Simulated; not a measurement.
# Stack of 2H-ZrCl2 under alpha-Al2S3 ferroelectric layer, unshifted in a perpendicular field, part 2 of 4

What dipole does a perpendicular field induce in the stack of 2H-ZrCl2 under alpha-Al2S3 ferroelectric layer, unshifted, and does the gap follow? A positive field points along +c.

Plane-wave DFT, PBE-D3(BJ), built-in PAW (the session's first sound run).

So far. Step 2 (Relaxing the slab): The lattice constant a goes from 3.575 to 3.487 Å.

**3. Single point, field 0, start network**

A sawtooth potential applies the field, turning back in the middle of the vacuum. With the dipole correction the typed value is the field outside the slab. The induced dipole is small, so the SCF threshold is tight.

The cell differs from the one that the last finished run ended in (c 56.624 → 30.342 Å).

input.yaml

```yaml
crystal:
  lattice:
    - [3.487081727, 0.0, 0.0]
    - [-1.7435408635, 3.0199013607, 0.0]
    - [0.0, 0.0, 30.342431388]
  atoms:
    - { symbol: Cl, position: [0.3333333333, 0.6666666667, 0.2966143314] }
    - { symbol: Zr, position: [0.0, 0.0, 0.3517689268] }
    - { symbol: Cl, position: [0.3333333333, 0.6666666667, 0.4066971742] }
    - { symbol: S, position: [0.0, 0.0, 0.5089759965] }
    - { symbol: Al, position: [0.3333333333, 0.6666666667, 0.5442528781] }
    - { symbol: S, position: [0.3333333333, 0.6666666667, 0.615692839] }
    - { symbol: Al, position: [0.6666666667, 0.3333333333, 0.6657162577] }
    - { symbol: S, position: [0.0, 0.0, 0.7033856686] }
kpoints:
  mp_grid: { grid: [18, 18, 1] }
  band_path:
    path: [[0, 0, 0], [0.5, 0, 0], [0.33333333, 0.33333333, 0], [0, 0, 0]]
    npoints: 16
hamiltonian:
  xc: pbe
  dispersion: d3bj
scf:
  occupations: { method: fermi_dirac, width: 0.05 }
  convergence: { dr2_threshold: 1.0e-10 }
efield:
  axis: 3
  dipole_correction: true
  ramp_position: 0.97
  ramp_width: 0.06
  amplitude: 0
output:
  dos: { projected: true, e_range: [-6, 5] }
  bader: true
  write_potential: true
  write_density: true
  volumetric_format: npy
  elf: true
```

Run with:

```bash
$ dft run input.yaml --threads 4 --pin off --max-ram 6144MiB --backend cpu --events-out ev --progress --plain --runs-dir out
```

Numbers of over 12 decimals in the logs are rounded to 6 here.

The program printed:

```text
[...]
Crystal: 8 atoms, lattice volume = 319.525 Å³
Basis set: ecut = 420 eV, 6215 PW (Γ)
Bands: 33, of which v1, the nominal top of the filled ones, is band 25 counted from 1 (24 counted from 0)
Symmetry: 6 space group operations
[...]
k-points: 37 of 324 (time reversal used)
[...]
SCF iter   1: F=—  HF=-10136.307983 eV  |F-HF|=—  |Δ(HF+E_count)|=         —  Δρ=2.52e-3  dr2=1.36e-1  ethr=1.77e-3  p=-0.066 e·Å  D=-3.74e-2 V/Å  ΔV_dip=1.13 eV  dr2_dipole=5.00e-2  V_vac-E_F(+/−)=5.01/3.88 eV  ⟨swp⟩=11.8  Hψ=7775  notcnv=0
efield: sawtooth ramp at fractional position 0.9700 (set: `efield.ramp_position`, or a place that a band, a saddle search or an elastic batch's reference lends), width 0.0600; the density the first Hamiltonian is built on has a dipole p = -0.066 e·Å; the dipole correction subtracts the counter field D = -3.74e-2 V/Å, which shifts the + side's vacuum level by +1.13 eV against the − side's; the planar-averaged density in the ramp window peaks in size at 1.9e-5 e/Å³
[...]
SCF iter   2: F=—  HF=-10136.292088 eV  |F-HF|=—  |Δ(HF+E_count)|=   1.59e-2  Δρ=1.77e-3  dr2=4.77e-2  ethr=2.73e-4  p=-0.141 e·Å  D=-8.00e-2 V/Å  ΔV_dip=2.43 eV  dr2_dipole=7.72e-3  V_vac-E_F(+/−)=6.01/3.58 eV  ⟨swp⟩=3.5  Hψ=2169  notcnv=0  defer=57
[...]
SCF iter  11: F=-10136.287578 eV  HF=-10136.287578 eV  |F-HF|=9.64e-11  |Δ(HF+E_count)|=  5.73e-10  Δρ=1.10e-7  dr2=4.48e-11  ethr=1.00e-12  p=-0.134 e·Å  D=-7.61e-2 V/Å  ΔV_dip=2.31 eV  dr2_dipole=1.16e-12  V_vac-E_F(+/−)=5.87/3.56 eV  ⟨swp⟩=13.5  Hψ=4105  notcnv=0
SCF 1 converged in 11 iterations: F = -10136.287578 eV  dr2 = 4.48e-11
[...]
NSCF: frozen V_eff on 49 k-points
efield: sawtooth ramp at fractional position 0.9700 (kept from the solve that this one continues, or follows in the run), width 0.0600; the density the first Hamiltonian is built on has a dipole p = -0.134 e·Å; the dipole correction subtracts the counter field D = -7.61e-2 V/Å, which shifts the + side's vacuum level by +2.31 eV against the − side's; the planar-averaged density in the ramp window peaks in size at 3.9e-7 e/Å³
WARN: The output density's exchange-correlation potential varies sharply where the density is thin. Do not read a vacuum level from v_tot or v_xc, or from such a field of the output density. On a cell that repeats whose density bears no net charge and no dipole along the vacuum's axis use v_es (v_loc + v_h of the components); under efield.dipole_correction with no amplitude use v_es + v_field, which holds any externa [...]
SCF converged after 11 iterations
Free energy (F): -10136.287578 eV
[...]
Internal energy: -10136.287577 eV  (E = F + TS)
E sigma→0 (E₀):  -10136.287578 eV
Entropy (-TS):   -0.000001 eV (-0.000 meV/atom)
Fermi energy:    1.744484 eV
Dipole field:    D = -0.076141 V/Å  (p = -0.134450 e·Å, saw-weighted, corrected)
Work function:   Φ+ = 5.8664 eV   Φ− = 3.5561 eV
Levels:          The Fermi level and band energies are counted from a zero that moves with the ramp; work functions are not
[...]
--- Band table (eV; the first three rows and the last of 37) ---
  k-point 0: bands = [... 21 lower, -0.0537, 0.5485, 0.5485, 1.0327, 2.4548, 2.4548, 3.1068, 3.1068, ... 4 higher]
  k-point 1: bands = [... 21 lower, -0.1294, 0.3760, 0.5504, 1.0114, 2.4345, 2.4837, 3.0797, 3.1537, ... 4 higher]
  k-point 2: bands = [... 21 lower, -0.3176, -0.0499, 0.5313, 0.9345, 2.4187, 2.5736, 3.0448, 3.2842, ... 4 higher]
  k-point 36: bands = [... 21 lower, -2.4221, -1.6105, 0.0384, 1.2111, 2.7747, 3.0476, 3.7750, 4.0178, ... 4 higher]
--- Bader charges: 8 sites ---
  site symbol  charge [e]  shift [e]
     0     Cl     -0.7070     0.0004
     1     Zr      1.4155     0.0009
     2     Cl     -0.7125     0.0004
     3      S     -1.5319     0.0000
     4     Al      2.2532     0.0003
     5      S     -1.5703     0.0002
     6     Al      2.2873     0.0000
     7      S     -1.4343     0.0000
  estimated error of the sums over rays = 5.4e-4 e
```

Run time: 37 s. Hardware: 4 threads of Arm Neoverse V1, shared host; peak memory 0.85 GiB.

Reading the cycles: dr2 is the Hartree energy of the density residual (eV), the measure of convergence; HF is the Harris–Foulkes estimate of the energy, which meets the free energy F at convergence.

This step gave:

| Property | Result |
| --- | --- |
| dipole along the normal | -0.1345 e·Å |
| gap along the path | 1.151 eV |
| smallest direct gap along the path | 1.421 eV |
| step between the vacuum levels | 2.310 eV |
| ionisation energy, upper face | 6.400 eV |
| electron affinity, upper face | 5.249 eV |
| ionisation energy, lower face | 4.089 eV |
| gap, the smaller of path and mesh | 1.151 eV |

Running mean over a fixed 2.7 Å (it still follows the layers) of the planar mean; the ramp of the sawtooth is left out. Table of electron's electrostatic potential energy less the Fermi level by z:

z (Å), electron's electrostatic potential energy less the Fermi level (eV) and a bar from the least value:
```
        4        3.6 ##########################
        5        3.6 ##########################
        6        3.5 ##########################
        7        3.0 #########################
        8       -0.8 ##################
        9       -5.0 ##########
       10      -10.1 
       11       -9.9 
       12       -7.3 #####
       13       -2.3 ###############
       14       -0.5 ##################
       15       -4.0 ###########
       16       -6.8 ######
       17       -4.7 ##########
       18       -3.7 ############
       19       -4.2 ###########
       20       -5.7 ########
       21       -4.4 ###########
       22       -0.6 ##################
       23        4.2 ###########################
       24        5.8 ##############################
       25        5.9 ##############################
       26        5.9 ##############################
       27        5.9 ##############################
```

The density of states has structure finer than the step of the table below, so its rows give means over 0.25 eV, whole bins alone (the curve runs from -6 to 2.6 eV). Peaks (eV: height): -5.780: 12.8, -5.480: 19.4, -5.260: 17.9, -2.090: 17.1, -1.860: 15.6, 2.080: 11.8, 2.440: 13.1.

The density of states by energy, zero at the Fermi level of the run, which the smearing sets inside the gap; means over each step:

```csv
energy (eV),density of states (states/eV a cell)
-5.75,9.11
-5.50,9.00
-5.25,10.6
-5.00,5.93
-4.75,4.01
-4.50,2.53
-4.25,3.11
-4.00,3.63
-3.75,2.86
-3.50,1.94
-3.25,2.59
-3.00,2.17
-2.75,1.94
-2.50,1.98
-2.25,2.98
-2.00,4.67
-1.75,5.71
-1.50,2.17
-1.25,4.68
-1.00,2.16
-0.75,1.20
-0.50,0.122
-0.25,0
0.00,0
0.25,0
0.50,0.00497
0.75,3.64
1.00,3.68
1.25,4.62
1.50,5.39
1.75,5.62
2.00,7.61
2.25,7.34
```

Projected DOS per atom over height of the atomic layer and energy from the Fermi level. Layers: Cl Zr Cl S Al S Al S from below.

Values in states/eV, 22 rows by 8 columns, each cell a mean:
```
0.37 3.98 0.35 0.34 0.89 0.30 0.39 0.14
0.46 4.01 0.48 0.34 0.84 0.18 0.27 0.09
0.27 3.21 0.26 0.27 0.63 0.08 0.17 0.07
0.20 2.60 0.20 0.29 0.69 0.04 0.19 0.08
0.22 1.75 0.20 0.20 0.51 0.02 0.11 0.06
0.02 0.11 0.01 0.01 0.03 0.00 0.00 0.00
0.00 0.00 0.00 0.00 0.00 0.00 0.00 0.00
0.00 0.00 0.00 0.00 0.00 0.00 0.00 0.00
0.05 0.80 0.05 0.00 0.00 0.00 0.00 0.00
0.12 2.61 0.12 0.00 0.00 0.08 0.03 0.26
0.06 1.00 0.06 0.01 0.01 0.42 0.07 0.80
0.00 0.00 0.00 0.10 0.11 1.60 0.13 3.10
0.00 0.00 0.00 0.10 0.09 0.91 0.18 2.05
0.00 0.00 0.00 0.08 0.03 0.74 0.19 0.85
0.00 0.00 0.00 0.13 0.04 0.96 0.28 0.87
0.00 0.00 0.00 0.25 0.03 0.91 0.29 0.64
0.00 0.00 0.01 1.17 0.12 0.99 0.34 0.63
0.01 0.01 0.03 1.51 0.18 0.61 0.33 0.51
0.07 0.01 0.12 1.64 0.30 0.28 0.21 0.40
1.14 0.18 1.04 1.87 0.45 0.80 0.38 0.62
3.62 0.55 3.52 0.94 0.27 0.57 0.19 0.21
2.04 0.55 1.86 0.96 0.42 1.41 0.47 0.40
```
Columns: height of the atomic layer (Å) from 9 to 21.3 (not evenly spaced); rows upwards: energy from the Fermi level (eV) from -5.96 to 2.59.

The electronic bands at the labelled points (eV, zero at the Fermi level of the run, which the smearing sets inside the gap):

```csv
point,band 22,band 23,band 24,band 25,band 26,band 27,band 28,band 29
Γ,-1.80,-1.20,-1.20,-0.71,0.71,0.71,1.36,1.36
halfway,-2.67,-2.10,-1.44,-1.20,1.00,1.36,1.42,1.75
M,-3.24,-2.11,-1.79,-1.44,0.62,1.50,1.87,1.95
halfway,-3.89,-2.74,-1.81,-1.05,1.11,1.78,2.11,2.31
K,-4.17,-3.35,-1.71,-0.53,1.03,1.30,2.03,2.27
halfway,-2.57,-2.19,-1.91,-1.18,0.83,1.65,1.85,2.09
Γ,-1.80,-1.20,-1.20,-0.71,0.71,0.71,1.36,1.36
```

ELF in the ca plane at fractional y = 0.667, with atoms of Cl and Al and S within 0.2 Å of it. It is the smooth field of the valence electrons, not physical close to the nuclei.

Ten even steps from '0' (0.00) to '9' (0.90), each cell a mean:
```
00000000000000000012210233112221003688886311
00000000000000000000000243100000003788876310
00000000000000001345531122125553002578886312
00000000000000025799985111379998400246775336
00000000000000147999898312698899710013420049
00000000000000258995378412785489820001101049
00000000000000258997688412797699820001200049
00000000000000136899997211589999600124653148
00000000000000013578862111157875201467886324
```
Columns run along c (16.0 Å, from fractional 0.06 to 0.59 of the cell), rows up along a (3.5 Å). Atoms in or near the plane, at fractional coordinates: Cl at (0.30, 0.33), Cl at (0.41, 0.33), Al at (0.54, 0.33).

Electrostatic potential energy in the ca plane at fractional y = 0.667, with atoms of Cl and Al and S within 0.2 Å of it. With pseudopotentials it is smooth inside the atoms' cores, unlike the true potential.

Values in eV, 5 rows by 16 columns, each cell a mean:
```
  6   6   6   6   6   6   5   3  -6  -6   2   5   4  -2  -1   2
  6   6   6   6   6   6   4   0  -4  -4  -1   3   4   0  -4  -1
  6   6   6   6   6   6 -10 -32  -2  -2 -33  -9   4   0 -14 -11
  6   6   6   6   6   6 -15 -41  -3  -3 -41 -15   4  -1 -13 -12
  6   6   6   6   6   6   1  -9  -2  -2 -10   1   4   1  -9  -5
```
Columns run along c (16.0 Å, from fractional 0.06 to 0.59 of the cell; values clipped at the 3rd and 97th percentile), rows up along a (3.5 Å). Atoms in or near the plane, at fractional coordinates: Cl at (0.30, 0.33), Cl at (0.41, 0.33), Al at (0.54, 0.33).

Valence density in the ca plane at fractional y = 0.667, with atoms of Cl and Al and S within 0.2 Å of it. It is the smooth field of the valence electrons, not physical close to the nuclei.

Ten even steps from '0' (0.0 e/Å³) to '9' (1.7 e/Å³), each cell a mean:
```
00000000000000000000000122100000000012221000
00000000000000000000000232100000000012221000
00000000000000000001111121111100000012211000
00000000000000000124532111124531000001111001
00000000000000000279983101269984100000110012
00000000000000000395395101386296100000000013
00000000000000000388794101279695100000000012
00000000000000000147862101247862000001110011
00000000000000000012221111112210000011211000
```
Columns run along c (16.0 Å, from fractional 0.06 to 0.59 of the cell), rows up along a (3.5 Å). Atoms in or near the plane, at fractional coordinates: Cl at (0.30, 0.33), Cl at (0.41, 0.33), Al at (0.54, 0.33).

The gap is 1.15 eV, with the valence edge 6.40 eV and the conduction edge 5.25 eV under the upper vacuum level.

**4. Atoms held, field 0.1 V/Å**

Edit input.yaml of step 3 so:

```diff
@@ -28,8 +28,6 @@
   dipole_correction: true
-  ramp_position: 0.97
-  ramp_width: 0.06
-  amplitude: 0
+  ramp_position: 0.9588
+  ramp_width: 0.0834
+  amplitude: 0.1
 output:
-  dos: { projected: true, e_range: [-6, 5] }
-  bader: true
   write_potential: true
@@ -37,2 +35 @@
   volumetric_format: npy
-  elf: true
```

The program printed:

```text
[...]
Crystal: 8 atoms, lattice volume = 319.525 Å³
Basis set: ecut = 420 eV, 6215 PW (Γ)
Bands: 33, of which v1, the nominal top of the filled ones, is band 25 counted from 1 (24 counted from 0)
Symmetry: 6 space group operations
[...]
k-points: 37 of 324 (time reversal used)
[...]
k-point 0: bands = [... 21 lower, 0.0341, 0.6539, 0.6539, 0.9379, 2.3593, 2.3593, 3.0114, 3.0114, ... 4 higher]
  k-point 1: bands = [... 21 lower, -0.0405, 0.4800, 0.6546, 0.9165, 2.3391, 2.3882, 2.9844, 3.0584, ... 4 higher]
  k-point 2: bands = [... 21 lower, -0.2269, 0.0517, 0.6336, 0.8393, 2.3226, 2.4782, 2.9493, 3.1888, ... 4 higher]
  k-point 36: bands = [... 21 lower, -2.3631, -1.5117, 0.1446, 1.1159, 2.8371, 2.9524, 3.6866, 3.9537, ... 4 higher]
[key lines of the parts left out:]
SCF converged after 13 iterations
Free energy (F): -10136.277622 eV
Fermi energy:    1.656675 eV
Dipole field:    D = -0.036618 V/Å  (p = -0.064660 e·Å, saw-weighted, corrected)
```

It took 23 s on 4 threads; peak memory 0.83 GiB; 91 s of CPU time.

The dipole is -0.0647 e·Å, 0.0698 e·Å from its value without field, and the gap 1.189 eV.

**5. Single point, field -0.1 V/Å**

Edit input.yaml of step 4 so:

```diff
@@ -30,3 +30,3 @@
   ramp_width: 0.0834
-  amplitude: 0.1
+  amplitude: -0.1
 output:
```

The program printed:

```text
[...]
Crystal: 8 atoms, lattice volume = 319.525 Å³
Basis set: ecut = 420 eV, 6215 PW (Γ)
Bands: 33, of which v1, the nominal top of the filled ones, is band 25 counted from 1 (24 counted from 0)
Symmetry: 6 space group operations
[...]
k-points: 37 of 324 (time reversal used)
[...]
k-point 0: bands = [... 21 lower, -0.1447, 0.4402, 0.4402, 1.1248, 2.5475, 2.5475, 3.1994, 3.1994, ... 4 higher]
  k-point 1: bands = [... 21 lower, -0.2216, 0.2691, 0.4433, 1.1037, 2.5271, 2.5764, 3.1714, 3.2464, ... 4 higher]
  k-point 2: bands = [... 21 lower, -0.4116, -0.1544, 0.4261, 1.0271, 2.5115, 2.6663, 3.1368, 3.3768, ... 4 higher]
  k-point 36: bands = [... 21 lower, -2.4828, -1.7121, -0.0707, 1.3036, 2.7077, 3.1402, 3.8618, 4.0628, ... 4 higher]
[key lines of the parts left out:]
SCF converged after 13 iterations
Free energy (F): -10136.304511 eV
Fermi energy:    1.788683 eV
Dipole field:    D = -0.115648 V/Å  (p = -0.204212 e·Å, saw-weighted, corrected)
```

Elapsed: 23 s, on 4 threads; peak memory 0.84 GiB.

The dipole is -0.204 e·Å, -0.0698 e·Å from its value without field, and the gap 0.997 eV.

**6. Single point, field 0.5 V/Å**

Edit input.yaml of step 5 so:

```diff
@@ -28,5 +28,5 @@
   dipole_correction: true
-  ramp_position: 0.9588
-  ramp_width: 0.0834
-  amplitude: -0.1
+  ramp_position: 0.905
+  ramp_width: 0.191
+  amplitude: 0.5
 output:
```

The program printed:

```text
[...]
Crystal: 8 atoms, lattice volume = 319.525 Å³
Basis set: ecut = 420 eV, 6215 PW (Γ)
Bands: 33, of which v1, the nominal top of the filled ones, is band 25 counted from 1 (24 counted from 0)
Symmetry: 6 space group operations
[...]
k-points: 37 of 324 (time reversal used)
[...]
k-point 0: bands = [... 21 lower, 0.3782, 0.5649, 1.0694, 1.0694, 1.9812, 1.9812, 2.6336, 2.6336, ... 4 higher]
  k-point 1: bands = [... 21 lower, 0.3076, 0.5414, 0.8923, 1.0660, 1.9583, 2.0101, 2.5934, 2.6805, ... 4 higher]
  k-point 2: bands = [... 21 lower, 0.1280, 0.4413, 0.4766, 1.0380, 1.9351, 2.1001, 2.5571, 2.8109, ... 4 higher]
  k-point 36: bands = [... 21 lower, -2.0434, -1.1216, 0.5632, 0.7382, 2.5746, 3.0247, 3.3893, 3.6265, ... 4 higher]
[key lines of the parts left out:]
SCF converged after 13 iterations
Free energy (F): -10136.307723 eV
Fermi energy:    1.472310 eV
Dipole field:    D = 0.122086 V/Å  (p = 0.215580 e·Å, saw-weighted, corrected)
```

It took 24 s on 4 threads; peak memory 0.83 GiB; 95 s of CPU time.

The dipole is 0.216 e·Å, 0.350 e·Å from its value without field, and the gap 0.846 eV.

**7. Single point, field -0.3 V/Å**

Edit input.yaml of step 6 so:

```diff
@@ -28,6 +28,8 @@
   dipole_correction: true
-  ramp_position: 0.905
-  ramp_width: 0.191
-  amplitude: 0.5
+  ramp_position: 0.9564
+  ramp_width: 0.0881
+  amplitude: -0.3
 output:
+  dos: { projected: true, e_range: [-6, 5] }
+  bader: true
   write_potential: true
@@ -35 +37,2 @@
   volumetric_format: npy
+  elf: true
```

The program printed:

```text
[...]
Crystal: 8 atoms, lattice volume = 319.525 Å³
Basis set: ecut = 420 eV, 6215 PW (Γ)
Bands: 33, of which v1, the nominal top of the filled ones, is band 25 counted from 1 (24 counted from 0)
Symmetry: 6 space group operations
[...]
k-points: 37 of 324 (time reversal used)
[...]
--- Bader charges: 8 sites ---
  site symbol  charge [e]  shift [e]
     0     Cl     -0.6960     0.0004
     1     Zr      1.4160     0.0009
     2     Cl     -0.7204     0.0004
     3      S     -1.5258     0.0000
     4     Al      2.2546     0.0003
     5      S     -1.5710     0.0002
     6     Al      2.2887     0.0000
     7      S     -1.4460     0.0000
  estimated error of the sums over rays = 5.1e-4 e
[key lines of the parts left out:]
SCF converged after 13 iterations
Free energy (F): -10136.359307 eV
Fermi energy:    1.822226 eV
Dipole field:    D = -0.194688 V/Å  (p = -0.343781 e·Å, saw-weighted, corrected)
```

The job ended after 38 s (4 threads; peak memory 0.83 GiB).

The dipole is -0.344 e·Å, -0.209 e·Å from its value without field, and the gap 0.689 eV.

(Continued in part 3 of 4.)

[Logs are printed without paths, hosts, clocks, repeated set-up lines and the standing remarks that a program may print on its own settings, such as how far it seeks lower states.]

[Hosts, paths, dates, database ids (printed as entryN), source tags and the programs' standing remarks are cut or masked in the printed files.]

[Maps of the electrostatic potential energy from the program leave out the sawtooth potential of an applied field or a dipole correction, so their vacuum need not be flat; planar profiles and work functions include it.]
